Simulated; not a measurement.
# H-type WTe2 bilayer (3R stacking) in a perpendicular field

Aim: how the H-type WTe2 bilayer (3R stacking) screens a field along its normal, and what the field does to its bands. A positive field points along +c.

Main program and level: unnamed code; plane-wave DFT, PBE-D3(BJ), built-in PAW, in the first sound run; inputs show where later runs differ.

Most raw output is cut from this account.

## Step 1: Starting point

The cell holds 6 atoms: 4 Te and 2 W. Its edges and angles: a = 3.550 Å, b = 3.550 Å, c = 53.567 Å, α = 90.0°, β = 90.0°, γ = 120.0°. Regions: layer 1: 2H-WTe2, 3 atoms (2 Te and 1 W); layer 2: 2H-WTe2, 3 atoms (2 Te and 1 W). Vacuum lies along c.

## Step 2: Relaxation

The starting cell is a guess, so the in-plane lattice and the atoms are relaxed first, with the slab cut off from its images along the normal.

The input, input.yaml:

```yaml
crystal:
  lattice:
    - [3.55, 0.0, 0.0]
    - [-1.775, 3.0743901834, 0.0]
    - [0.0, 0.0, 53.5672636854]
  atoms:
    - { symbol: Te, position: [0.3333333333, 0.6666666667, 0.3948306959] }
    - { symbol: W, position: [0.0, 0.0, 0.4320141506] }
    - { symbol: Te, position: [0.3333333333, 0.6666666667, 0.4691976053] }
    - { symbol: Te, position: [0.6666666667, 0.3333333333, 0.5308023947] }
    - { symbol: W, position: [0.3333333333, 0.6666666667, 0.5679858494] }
    - { symbol: Te, position: [0.6666666667, 0.3333333333, 0.6051693041] }
  periodic: [true, true, false]
kpoints:
  mp_grid: { grid: [12, 12, 1] }
hamiltonian:
  xc: pbe
  dispersion: d3bj
scf:
  occupations: { method: fermi_dirac, width: 0.05 }
  convergence: { dr2_threshold: 1.0e-09 }
relax:
  f_tol: 0.004
  max_steps: 90
  cell: {}
output:
  write_potential: true
  write_density: true
  volumetric_format: npy
```

Started as:

```console
dft run input.yaml --threads 4 --pin off --max-ram 12288MiB --backend cpu --events-out ev --progress --plain --runs-dir out
```

It took 80 s on 4 threads of AMD EPYC 9R14 (Zen 4), shared host; peak memory 1.4 GiB; 5.2 min of CPU time.

Step by step:

| step | energy less that of the first step (eV) | largest force component (eV/Å) | volume (Å³) |
| --- | --- | --- | --- |
| 1 | 0.0000 | 2.1108 | 584.64 |
| 2 | -0.8161 | 0.4613 | 574.50 |
| 3 | -0.8662 | 0.1218 | 567.70 |
| 4 | -0.8683 | 0.0450 | 570.53 |
| 5 | -0.8695 | 0.0295 | 571.71 |
| 6 | -0.8697 | 0.0021 | 571.16 |
| 7* | -0.8690 | 0.0022 | 571.16 |

Relaxation steps marked * repeat the geometry before them on a plane-wave basis chosen anew for their cell, so energy and pressure can jump there.

The run keeps the 6 symmetry operations that it works with, so distortions that break them were not tested.

| cell as run | before | after | change |
| --- | --- | --- | --- |
| a (Å) | 3.550 | 3.509 | -1.2 % |
| b (Å) | 3.550 | 3.509 | -1.2 % |

The atoms that moved most (Å, along periodic axes as changes of fractional coordinates times the final cell, across vacuum about the mean position):

| atom | dx | dy | dz | length |
| --- | --- | --- | --- | --- |
| Te6 | 0.000 | 0.000 | -0.357 | 0.357 |
| Te1 | 0.000 | 0.000 | 0.357 | 0.357 |
| W2 | 0.000 | 0.000 | 0.189 | 0.189 |
| W5 | 0.000 | 0.000 | -0.187 | 0.187 |
| Te4 | 0.000 | 0.000 | -0.020 | 0.020 |
| Te3 | 0.000 | 0.000 | 0.018 | 0.018 |

Final coordinates:

```xyz
6
Lattice="3.5088 0.0000 0.0000 -1.7544 3.0387 0.0000 0.0000 0.0000 53.5673" Properties=species:S:1:pos:R:3
Te    0.0000    2.0258   21.5069
W     0.0000    0.0000   23.3313
Te    0.0000    2.0258   25.1515
Te    1.7544    1.0129   28.4139
W     0.0000    2.0258   30.2380
Te    1.7544    1.0129   32.0603
```

The lattice constant a goes from 3.550 to 3.509 Å.

## Step 3: Single point, field 0, start network

A sawtooth potential applies the field, turning back in the middle of the vacuum. With the dipole correction the typed value is the field outside the slab. The induced dipole is small, so the SCF threshold is tight.

The cell differs from the one that the last finished run ended in (c 53.567 → 28.553 Å).

The input, input.yaml:

```yaml
crystal:
  lattice:
    - [3.5088347437, 0.0, 0.0]
    - [-1.7544173718, 3.0387400257, 0.0]
    - [0.0, 0.0, 28.5533263719]
  atoms:
    - { symbol: Te, position: [0.3333333333, 0.6666666667, 0.3151997033] }
    - { symbol: W, position: [0.0, 0.0, 0.3790921654] }
    - { symbol: Te, position: [0.3333333333, 0.6666666667, 0.4428391181] }
    - { symbol: Te, position: [0.6666666667, 0.3333333333, 0.55709755] }
    - { symbol: W, position: [0.3333333333, 0.6666666667, 0.6209796396] }
    - { symbol: Te, position: [0.6666666667, 0.3333333333, 0.6848002967] }
kpoints:
  mp_grid: { grid: [18, 18, 1] }
  band_path:
    path: [[0, 0, 0], [0.5, 0, 0], [0.33333333, 0.33333333, 0], [0, 0, 0]]
    npoints: 16
hamiltonian:
  xc: pbe
  dispersion: d3bj
scf:
  occupations: { method: fermi_dirac, width: 0.05 }
  convergence: { dr2_threshold: 1.0e-10 }
efield:
  axis: 3
  dipole_correction: true
  ramp_position: 0.97
  ramp_width: 0.06
  amplitude: 0
output:
  dos: { projected: true, e_range: [-6, 5] }
  bader: true
  write_potential: true
  write_density: true
  volumetric_format: npy
  elf: true
```

The job ended after 26 s (4 threads; peak memory 1.1 GiB; 1.7 min of CPU time).

This step gave:

* dipole along the normal: 0.004556 e·Å
* gap along the path: 1.050 eV
* smallest direct gap along the path: 1.114 eV
* step between the vacuum levels: -0.07729 eV
* ionisation energy, upper face: 4.563 eV
* electron affinity, upper face: 3.513 eV
* ionisation energy, lower face: 4.640 eV
* gap, the smaller of path and mesh: 1.050 eV

Running mean over a fixed 2.5 Å (it still follows the layers) of the planar mean; the ramp of the sawtooth is left out. The electron's electrostatic potential energy less the Fermi level by z:

| z (Å) | electron's electrostatic potential energy less the Fermi level (eV) |
| --- | --- |
| 4 | 4.13 |
| 5 | 4.12 |
| 6 | 4.05 |
| 7 | 2.93 |
| 8 | 0.470 |
| 9 | -3.05 |
| 10 | -7.34 |
| 11 | -8.81 |
| 12 | -6.06 |
| 13 | -1.81 |
| 14 | -0.326 |
| 15 | -0.255 |
| 16 | -3.58 |
| 17 | -7.73 |
| 18 | -8.77 |
| 19 | -5.72 |
| 20 | -1.45 |
| 21 | 1.26 |
| 22 | 3.70 |
| 23 | 4.03 |
| 24 | 4.05 |
| 25 | 4.05 |

The density of states has structure finer than the step of the table below, so its rows give means over 0.25 eV, whole bins alone (the curve runs from -6 to 2.52 eV). Peaks (eV: height): -5.420: 10.2, -4.100: 11.2, -1.890: 9.29, -1.290: 10.2, 1.420: 17.6, 1.470: 18.1, 1.990: 9.69.

Table of density of states by energy, zero at the Fermi level of the run, which the smearing sets inside the gap; means over each step:

energy (eV), density of states (states/eV a cell) and a bar:
```
    -5.75        3.8 ##########
    -5.50        5.5 ##############
    -5.25        4.5 ############
    -5.00        3.4 #########
    -4.75        2.1 #####
    -4.50        5.3 ##############
    -4.25        5.5 ##############
    -4.00        4.6 ############
    -3.75        4.4 ###########
    -3.50        5.6 ##############
    -3.25        4.6 ############
    -3.00        4.8 ############
    -2.75        4.3 ###########
    -2.50        6.3 ################
    -2.25        7.8 ####################
    -2.00        7.2 ##################
    -1.75        5.7 ##############
    -1.50        3.7 #########
    -1.25        5.7 ###############
    -1.00        6.9 ##################
    -0.75        2.4 ######
    -0.50        0.5 #
    -0.25        0.0 
     0.00        0.0 
     0.25        0.0 
     0.50        0.4 #
     0.75        3.3 ########
     1.00        4.9 ############
     1.25        5.9 ###############
     1.50       11.8 ##############################
     1.75        6.5 ################
     2.00        6.5 #################
     2.25        4.9 ############
```

Projected DOS per atom over height of the atomic layer and energy from the Fermi level. Layers: Te W Te Te W Te from below.

Ten even steps from '_' (0.00 states/eV) to '@' (3.38 states/eV), each cell a mean:
```
..::....::..
::++::..--..
::@@..::@@::
..**____**..
__--____==__
____________
____________
____________
__--..__::__
..++..::++::
..--....--..
::==::::==::
--==----==--
..::..::--::
..--....--..
::::::::::::
::........::
--::::::::::
..........::
::..........
::::::::::::
....::::....
```
Columns: height of the atomic layer (Å) from 9 to 19.6 (not evenly spaced); rows upwards: energy from the Fermi level (eV) from -5.96 to 2.5.

The electronic bands at the labelled points (eV, zero at the Fermi level of the run, which the smearing sets inside the gap):

| point | band 43 | band 44 | band 45 | band 46 | band 47 | band 48 | band 49 | band 50 |
| --- | --- | --- | --- | --- | --- | --- | --- | --- |
| Γ | -1.37 | -1.37 | -1.35 | -0.53 | 2.51 | 2.51 | 2.65 | 2.65 |
| halfway | -1.70 | -1.62 | -1.57 | -1.39 | 0.89 | 1.25 | 1.61 | 1.81 |
| M | -1.66 | -1.53 | -1.12 | -0.93 | 1.25 | 1.32 | 1.44 | 1.64 |
| halfway | -2.58 | -2.34 | -0.93 | -0.81 | 1.09 | 1.15 | 1.70 | 1.81 |
| K | -2.62 | -2.49 | -0.61 | -0.51 | 0.60 | 0.67 | 1.30 | 1.42 |
| halfway | -1.80 | -1.54 | -1.19 | -1.15 | 0.63 | 0.93 | 1.41 | 1.45 |
| Γ | -1.37 | -1.37 | -1.35 | -0.53 | 2.51 | 2.51 | 2.65 | 2.65 |

Electrostatic potential energy in the ca plane at fractional y = 0.667, with atoms of Te and W within 0.2 Å of it. With pseudopotentials it is smooth inside the atoms' cores, unlike the true potential.

Ten even steps from '0' (-17 eV) to '9' (20 eV), each cell a mean:
```
66666666666666666655555432355555666654223555
66666666666666666666555422355566666654113555
66666666666666666654455433455445566654334554
66666666666666666420014555542001456665555420
66666666666666665227731455521673156666655200
66666666666666665159970455415998146666664100
66666666666666665149960455514996046666665200
66666666666666665302302555530231256666555300
66666666666666666542234444454223566665444442
```
Columns run along c (16.0 Å, from fractional 0.07 to 0.63 of the cell; values clipped at the 3rd and 97th percentile), rows up along a (3.5 Å). Atoms in or near the plane, at fractional coordinates: Te at (0.32, 0.33), Te at (0.44, 0.33), W at (0.62, 0.33).

Valence density in the ca plane at fractional y = 0.667, with atoms of Te and W within 0.2 Å of it. It is the smooth field of the valence electrons, not physical close to the nuclei.

Values in units of 1e0 e/Å³, 5 rows by 16 columns, each cell a mean:
```
0.0 0.0 0.0 0.0 0.0 0.0 0.1 0.2 0.3 0.4 0.2 0.1 0.1 0.3 0.4 0.2
0.0 0.0 0.0 0.0 0.0 0.0 0.2 0.4 0.3 0.3 0.4 0.3 0.1 0.2 0.4 0.4
0.0 0.0 0.0 0.0 0.0 0.1 1.3 5.3 0.4 0.3 3.6 3.1 0.1 0.1 0.2 2.3
0.0 0.0 0.0 0.0 0.0 0.1 2.2 9.2 0.5 0.3 6.2 5.3 0.2 0.1 0.2 3.1
0.0 0.0 0.0 0.0 0.0 0.0 0.4 1.0 0.3 0.3 0.8 0.7 0.1 0.1 0.3 0.8
```
Columns run along c (16.0 Å, from fractional 0.07 to 0.63 of the cell), rows up along a (3.5 Å). Atoms in or near the plane, at fractional coordinates: Te at (0.32, 0.33), Te at (0.44, 0.33), W at (0.62, 0.33).

ELF in the ca plane at fractional y = 0.667, with atoms of Te and W within 0.2 Å of it. It is the smooth field of the valence electrons, not physical close to the nuclei.

Ten even steps from '0' (0.00) to '9' (0.84), each cell a mean:
```
00000000000000001234443222224443211377656653
00000000000000000112332122223322101477656654
00000000000000124566665322246665521267666642
00000000000002478875566532466556762135566434
00000000000014799852135532554214784001343368
00000000000025899730014432442012686100122373
00000000000025899740024532453002685101233376
00000000000013689864356532565445783013455347
00000000000001247776666422366666741146666532
```
Columns run along c (16.0 Å, from fractional 0.07 to 0.63 of the cell), rows up along a (3.5 Å). Atoms in or near the plane, at fractional coordinates: Te at (0.32, 0.33), Te at (0.44, 0.33), W at (0.62, 0.33).

The gap is 1.05 eV, with the valence edge 4.56 eV and the conduction edge 3.51 eV under the upper vacuum level. Spin-orbit coupling, left out in this run, matters for the bands of elements this heavy.

## Step 4: Single point, field 0.03 V/Å

Edit input.yaml of step 3 so:

```diff
@@ -28,6 +28,4 @@
   ramp_width: 0.06
-  amplitude: 0
+  amplitude: 0.03
 output:
-  dos: { projected: true, e_range: [-6, 5] }
-  bader: true
   write_potential: true
@@ -35,2 +33 @@
   volumetric_format: npy
-  elf: true
```

It took 18 s on 4 threads; peak memory 1.1 GiB; 69 s of CPU time.

The dipole is 0.0269 e·Å, 0.0223 e·Å from its value without field, and the gap 1.062 eV.

## Step 5: Single point, field -0.03 V/Å

Edit input.yaml of step 4 so:

```diff
@@ -28,3 +28,3 @@
   ramp_width: 0.06
-  amplitude: 0.03
+  amplitude: -0.03
 output:
```

The job ended after 18 s (4 threads; peak memory 1.1 GiB; 71 s of CPU time).

The dipole is -0.0178 e·Å, -0.0223 e·Å from its value without field, and the gap 1.037 eV.

## Step 6: Atoms held, field 0.15 V/Å

Edit input.yaml of step 5 so:

```diff
@@ -26,5 +26,5 @@
   dipole_correction: true
-  ramp_position: 0.97
-  ramp_width: 0.06
-  amplitude: -0.03
+  ramp_position: 0.9678
+  ramp_width: 0.0644
+  amplitude: 0.15
 output:
```

Run time: 19 s. Hardware: 4 threads; peak memory 1.1 GiB.

The dipole is 0.116 e·Å, 0.112 e·Å from its value without field, and the gap 1.080 eV.

## Step 7: Single point, field 0.25 V/Å

Edit input.yaml of step 6 so:

```diff
@@ -28,3 +28,3 @@
   ramp_width: 0.0644
-  amplitude: 0.15
+  amplitude: 0.25
 output:
```

It took 18 s on 4 threads; peak memory 1.1 GiB; 71 s of CPU time.

The dipole is 0.191 e·Å, 0.186 e·Å from its value without field, and the gap 1.078 eV.

## Step 8: Atoms held, field -0.25 V/Å

Edit input.yaml of step 7 so:

```diff
@@ -28,4 +28,6 @@
   ramp_width: 0.0644
-  amplitude: 0.25
+  amplitude: -0.25
 output:
+  dos: { projected: true, e_range: [-6, 5] }
+  bader: true
   write_potential: true
@@ -33 +35,2 @@
   volumetric_format: npy
+  elf: true
```

Wall time 28 s (4 threads); peak memory 1.1 GiB; 1.8 min of CPU time.

The dipole is -0.181 e·Å, -0.186 e·Å from its value without field, and the gap 0.934 eV.

## Step 9: Response, atoms held

This step: plane-wave DFT, PBE-D3(BJ), built-in PAW; response to a field along the normal, atoms held.

The dipoles give the slope, and the difference of two potentials shows where the field is screened.

This step gave:

```
equivalent conductor thickness p/(ε₀AE) : 12.62 Å
distance between the outer atoms        : 10.55 Å
```

The dipole of the cell by applied field:

| applied field (V/Å) | dipole of the cell (e·Å) |
| --- | --- |
| -0.250 | -0.181 |
| -0.030 | -0.0178 |
| 0.000 | 0.00456 |
| 0.030 | 0.0269 |
| 0.150 | 0.116 |
| 0.250 | 0.191 |

Local field over the applied field, running mean. From the potentials at -0.03 and 0.03 V/Å; running mean over 2.5 Å. Local field over applied field against z:

| z (Å) | local field over applied field |
| --- | --- |
| 4.5 | 0.996 |
| 5.0 | 0.990 |
| 5.5 | 0.973 |
| 6.0 | 0.933 |
| 6.5 | 0.850 |
| 7.0 | 0.711 |
| 7.5 | 0.543 |
| 8.0 | 0.370 |
| 8.5 | 0.213 |
| 9.0 | 0.101 |
| 9.5 | 0.0530 |
| 10.0 | 0.0376 |
| 10.5 | 0.0314 |
| 11.0 | 0.0306 |
| 11.5 | 0.0336 |
| 12.0 | 0.0403 |
| 12.5 | 0.0632 |
| 13.0 | 0.111 |
| 13.5 | 0.163 |
| 14.0 | 0.191 |
| 14.5 | 0.190 |
| 15.0 | 0.164 |
| 15.5 | 0.114 |
| 16.0 | 0.0640 |
| 16.5 | 0.0391 |
| 17.0 | 0.0330 |
| 17.5 | 0.0306 |
| 18.0 | 0.0304 |
| 18.5 | 0.0362 |
| 19.0 | 0.0507 |
| 19.5 | 0.0932 |
| 20.0 | 0.198 |
| 20.5 | 0.352 |
| 21.0 | 0.524 |
| 21.5 | 0.693 |
| 22.0 | 0.837 |
| 22.5 | 0.927 |
| 23.0 | 0.970 |
| 23.5 | 0.989 |
| 24.0 | 0.996 |

Electrons, planar mean, per unit field. Table of induced electron density by z:

z (Å), induced electron density (e/Å³ per V/Å) and a bar from the least value:
```
      4.5    0.00002 ###############
      5.0    0.00005 ###############
      5.5    0.00013 ################
      6.0    0.00033 #################
      6.5    0.00081 ###################
      7.0    0.00180 ########################
      7.5    0.00313 ##############################
      8.0    0.00292 #############################
      8.5    0.00086 ###################
      9.0    0.00069 ##################
      9.5    0.00032 #################
     10.0   -0.00049 #############
     10.5   -0.00024 ##############
     11.0    0.00029 #################
     11.5    0.00037 #################
     12.0   -0.00013 ###############
     12.5   -0.00039 #############
     13.0   -0.00071 ############
     13.5   -0.00116 ##########
     14.0   -0.00086 ###########
     14.5    0.00076 ###################
     15.0    0.00130 #####################
     15.5    0.00065 ##################
     16.0    0.00040 #################
     16.5    0.00016 ################
     17.0   -0.00031 ##############
     17.5   -0.00029 ##############
     18.0    0.00017 ################
     18.5    0.00052 ##################
     19.0   -0.00030 ##############
     19.5   -0.00061 ############
     20.0   -0.00081 ###########
     20.5   -0.00270 ###
     21.0   -0.00324 
     21.5   -0.00195 ######
     22.0   -0.00089 ###########
     22.5   -0.00037 ##############
     23.0   -0.00014 ###############
     23.5   -0.00005 ###############
     24.0   -0.00002 ###############
```

The smaller of the gaps on the path and on the k-mesh, counted as 0 under 0.03 eV. Gap against applied field:

| applied field (V/Å) | gap (eV) |
| --- | --- |
| -0.250 | 0.934 |
| -0.030 | 1.04 |
| 0.000 | 1.05 |
| 0.030 | 1.06 |
| 0.150 | 1.08 |
| 0.250 | 1.08 |

By hand: between -0.03 and 0.03 V/Å the dipole changes by 0.04462 e·Å, a slope of 0.7436 e·Å²/V. A perfect conductor of thickness t has p = ε₀AEt, so t = 180.95 × 0.7436 / 10.662 = 12.62 Å (e/ε₀ = 180.95 V·Å, A in Å²).

The induced dipole is that of a conductor 12.62 Å thick.

## Step 10: With spin-orbit coupling, k-mesh 12×12×1

This step: plane-wave DFT, PBE, fully relativistic PAW with spin-orbit coupling.

Heavy atoms split their bands by spin-orbit coupling, so this run uses fully relativistic files and two-component states.

Edit input.yaml of step 8 so:

```diff
@@ -13,3 +13,3 @@
 kpoints:
-  mp_grid: { grid: [18, 18, 1] }
+  mp_grid: { grid: [12, 12, 1] }
   band_path:
@@ -19,6 +19,9 @@
   xc: pbe
-  dispersion: d3bj
+  pseudopotentials: { kind: paw_fr }
+magnetization:
+  noncollinear: true
+  spin_orbit: true
 scf:
   occupations: { method: fermi_dirac, width: 0.05 }
-  convergence: { dr2_threshold: 1.0e-10 }
+  convergence: { dr2_threshold: 1.0e-09 }
 efield:
@@ -26,8 +29,6 @@
   dipole_correction: true
-  ramp_position: 0.9678
-  ramp_width: 0.0644
-  amplitude: -0.25
+  ramp_position: 0.97
+  ramp_width: 0.06
+  amplitude: 0
 output:
-  dos: { projected: true, e_range: [-6, 5] }
-  bader: true
   write_potential: true
@@ -35,2 +36 @@
   volumetric_format: npy
-  elf: true
```

It took 1.7 min on 4 threads; peak memory 3.2 GiB; 6.7 min of CPU time.

Numbers from this step:

* dipole along the normal: 0.004590 e·Å
* gap along the path: 0.7051 eV
* smallest direct gap along the path: 0.7829 eV
* step between the vacuum levels: -0.07786 eV
* ionisation energy, upper face: 4.284 eV
* electron affinity, upper face: 3.579 eV
* ionisation energy, lower face: 4.362 eV
* gap, the smaller of path and mesh: 0.7051 eV

The electronic bands at the labelled points (eV, zero at the Fermi level of the run, which the smearing sets inside the gap):

| point | band 89 | band 90 | band 91 | band 92 | band 93 | band 94 | band 95 | band 96 |
| --- | --- | --- | --- | --- | --- | --- | --- | --- |
| Γ | -1.21 | -1.21 | -0.52 | -0.52 | 2.07 | 2.07 | 2.21 | 2.21 |
| halfway | -1.52 | -1.49 | -1.35 | -1.34 | 0.82 | 0.84 | 1.16 | 1.19 |
| M | -1.14 | -1.14 | -0.95 | -0.95 | 1.08 | 1.08 | 1.15 | 1.15 |
| halfway | -1.19 | -1.07 | -0.81 | -0.68 | 0.91 | 0.98 | 1.08 | 1.16 |
| K | -0.91 | -0.81 | -0.44 | -0.33 | 0.45 | 0.52 | 0.53 | 0.59 |
| halfway | -1.37 | -1.28 | -1.07 | -1.02 | 0.54 | 0.59 | 0.80 | 0.91 |
| Γ | -1.21 | -1.21 | -0.52 | -0.52 | 2.07 | 2.07 | 2.21 | 2.21 |

The gap is 0.71 eV, with the valence edge 4.28 eV and the conduction edge 3.58 eV under the upper vacuum level.

[end of part 1 of 2]

[Logs are printed without paths, hosts, clocks, repeated set-up lines and the standing remarks that a program may print on its own settings, such as how far it seeks lower states.]

[Hosts, paths, dates, database ids (printed as entryN), source tags and the programs' standing remarks are cut or masked in the printed files.]

[Maps of the electrostatic potential energy from the program leave out the sawtooth potential of an applied field or a dipole correction, so their vacuum need not be flat; planar profiles and work functions include it.]

[The density of states shown here was stored with 400 of the rows of the run's finer table, so its peaks can read low, often by over a quarter, or be missed, and its means over a window can be off by a tenth or more.]
